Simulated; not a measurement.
# Band edges and screening of 1T-NiX₂ layers

How do lattice constant, gap, band edges against the vacuum and out-of-plane screening change with the anion?

How it was computed: unnamed code, plane waves with PAW datasets (the program's set soft_2), PBE with D3(BJ) or D4 dispersion as listed, spin-polarised where a moment is listed. Cell and atoms are relaxed, then single points with 18 Å of vacuum and a dipole correction give the bands along the symmetry path and the vacuum levels; the slope of the dipole p over the fields up to 0.1 V/Å along the normal (atoms held, so electronic screening alone; stronger fields, where run, are left out of the fit) is quoted as p/(ε₀AE), the thickness of a perfect conductor with the same dipole.

Results:

```
   layer  upper / lower face  dispersion  moment (μB a cell)  a (Å)  gap (eV)  ionisation energy (eV)  affinity (eV)  work function (eV)  vacuum step (eV)  outer atoms apart (Å)  equivalent conductor (Å)
 1T-NiO2               O / O          D3                   -   2.81      1.32                    8.11           6.79                   -              0.00                   1.89                      3.06
 1T-NiF2               F / F          D3                 2.0   3.08      1.54                    7.18           5.64                   -              0.00                   1.97                      2.46
 1T-NiS2               S / S          D3                   -   3.32      0.53                    5.73           5.21                   -              0.00                   2.36                      4.50
1T-NiSSe              S / Se          D3                   -   3.40      0.25                    5.66           5.41                   -             +0.75                   2.44                      4.73
1T-NiCl2             Cl / Cl          D3                 2.0   3.45      1.17                    6.55           5.38                   -              0.00                   2.63                      4.09
1T-NiSe2             Se / Se          D3                   -   3.49      0.09                    4.89           4.80                   -              0.00                   2.52                      4.96
 1T-NiI2               I / I          D3                 2.0   3.91      0.29                    5.11           4.82                   -              0.00                   3.03                      5.37
```

**Reading.** The rows are sorted by lattice constant, from 2.81 Å (1T-NiO2) to 3.91 Å (1T-NiI2). All of the 7 layers have a gap over 0.05 eV, from 0.09 eV (1T-NiSe2) to 1.54 eV (1T-NiF2). The equivalent conductor thickness less the distance between the outer atoms runs from +0.5 to +2.4 Å. Among these the gap falls loosely with the lattice constant (correlation −0.70). Ionisation energies on the upper face run from 4.89 eV (1T-NiSe2) to 8.11 eV (1T-NiO2). 1T-NiSSe carries a dipole and a step between the vacuum levels, 0.75 eV. 1T-NiF2, 1T-NiCl2 and 1T-NiI2 keep a moment.

What the numbers leave out: PBE gaps usually lie under quasiparticle gaps, and spin-orbit coupling and excitons are left out. The layers are built from prototypes, and no phonons were run to test their stability; OH-capped layers and open-shell layers run without spin are not listed. In the rows with elements from Sb on, spin-orbit coupling can change gaps by tenths of an eV. Edges and work functions are for the upper face; the vacuum step is the upper vacuum level less the lower. Spin-polarised layers come from one ferromagnetic start in the smallest cell, without a Hubbard term, so a missing gap can be the functional's fault. The table is a selection: not every member that was run is listed.

Measured cost of this study's runs, whether or not they are used above (3 atoms, cutoff 420 eV), on shared hosts:

| run | level | formula | k-mesh | hardware | runs | wall time |
| --- | --- | --- | --- | --- | --- | --- |
| cell relaxation | PBE-D3(BJ) | NiO2 | 12×12×1 | 2 threads of Arm Neoverse V1 | 1 | 29 s |
| SCF, bands and DOS | PBE-D3(BJ) | NiO2 | 18×18×1 | 2 threads of Arm Neoverse V1 | 1 | 12 s |
| SCF and bands | PBE-D3(BJ) | NiO2 | 18×18×1 | 2 threads of Arm Neoverse V1 | 2 | 13 s each |
| cell relaxation | PBE-D3(BJ), spin-polarised | NiF2 | 18×18×1 | 2 threads of Intel Xeon at 2.70GHz | 1 | 6 min |
| SCF, bands and DOS | PBE-D3(BJ), spin-polarised | NiF2 | 24×24×1 | 2 threads of Intel Xeon at 2.70GHz | 1 | 35 s |
| SCF and bands | PBE-D3(BJ), spin-polarised | NiF2 | 24×24×1 | 2 threads of Intel Xeon at 2.70GHz | 2 | 40 to 42 s each |
| cell relaxation | PBE-D3(BJ) | NiS2 | 12×12×1 | 2 threads of Arm Neoverse N1 | 1 | 79 s |
| SCF, bands and DOS | PBE-D3(BJ) | NiS2 | 18×18×1 | 2 threads of Arm Neoverse N1 | 2 | 55 to 59 s each |
| SCF and bands | PBE-D3(BJ) | NiS2 | 18×18×1 | 2 threads of Arm Neoverse N1 | 4 | 36 to 38 s each |
| relaxation of atoms | PBE-D3(BJ) | NiS2 | 12×12×1 | 2 threads of Arm Neoverse N1 | 2 | 22 to 25 s each |
| cell relaxation | PBE-D3(BJ) | NiSeS | 12×12×1 | 2 threads of Arm Neoverse V2 | 1 | 43 s |
| SCF, bands and DOS | PBE-D3(BJ) | NiSeS | 18×18×1 | 2 threads of Arm Neoverse V2 | 2 | 29 to 31 s each |
| SCF and bands | PBE-D3(BJ) | NiSeS | 18×18×1 | 2 threads of Arm Neoverse V2 | 4 | 19 s each |
| relaxation of atoms | PBE-D3(BJ) | NiSeS | 12×12×1 | 2 threads of Arm Neoverse V2 | 2 | 10 to 14 s each |
| cell relaxation | PBE-D3(BJ), spin-polarised | NiCl2 | 12×12×1 | 2 threads of Arm Neoverse V1 | 1 | 73 s |
| SCF, bands and DOS | PBE-D3(BJ), spin-polarised | NiCl2 | 18×18×1 | 2 threads of Arm Neoverse V1 | 1 | 40 s |
| SCF and bands | PBE-D3(BJ), spin-polarised | NiCl2 | 18×18×1 | 2 threads of Arm Neoverse V1 | 2 | 40 to 42 s each |
| cell relaxation | PBE-D3(BJ) | NiSe2 | 12×12×1 | 2 threads of Intel Xeon Platinum 8375C at 2.90GHz (Ice Lake) | 1 | 26 s |
| SCF, bands and DOS | PBE-D3(BJ) | NiSe2 | 18×18×1 | 2 threads of Intel Xeon Platinum 8375C at 2.90GHz (Ice Lake) | 1 | 14 s |
| SCF and bands | PBE-D3(BJ) | NiSe2 | 18×18×1 | 2 threads of Intel Xeon Platinum 8375C at 2.90GHz (Ice Lake) | 2 | 14 s each |
| cell relaxation | PBE-D3(BJ), spin-polarised | NiI2 | 12×12×1 | 2 threads of Intel Xeon Platinum 8259CL at 2.50GHz (Skylake/Cascade Lake) | 1 | 2.8 min |
| SCF, bands and DOS | PBE-D3(BJ), spin-polarised | NiI2 | 12×12×1 | 2 threads of Intel Xeon Platinum 8259CL at 2.50GHz (Skylake/Cascade Lake) | 1 | 43 s |
| SCF and bands | PBE-D3(BJ), spin-polarised | NiI2 | 12×12×1 | 2 threads of Intel Xeon Platinum 8259CL at 2.50GHz (Skylake/Cascade Lake) | 2 | 42 s each |

[Logs are printed without paths, hosts, clocks, repeated set-up lines and the standing remarks that a program may print on its own settings, such as how far it seeks lower states.]
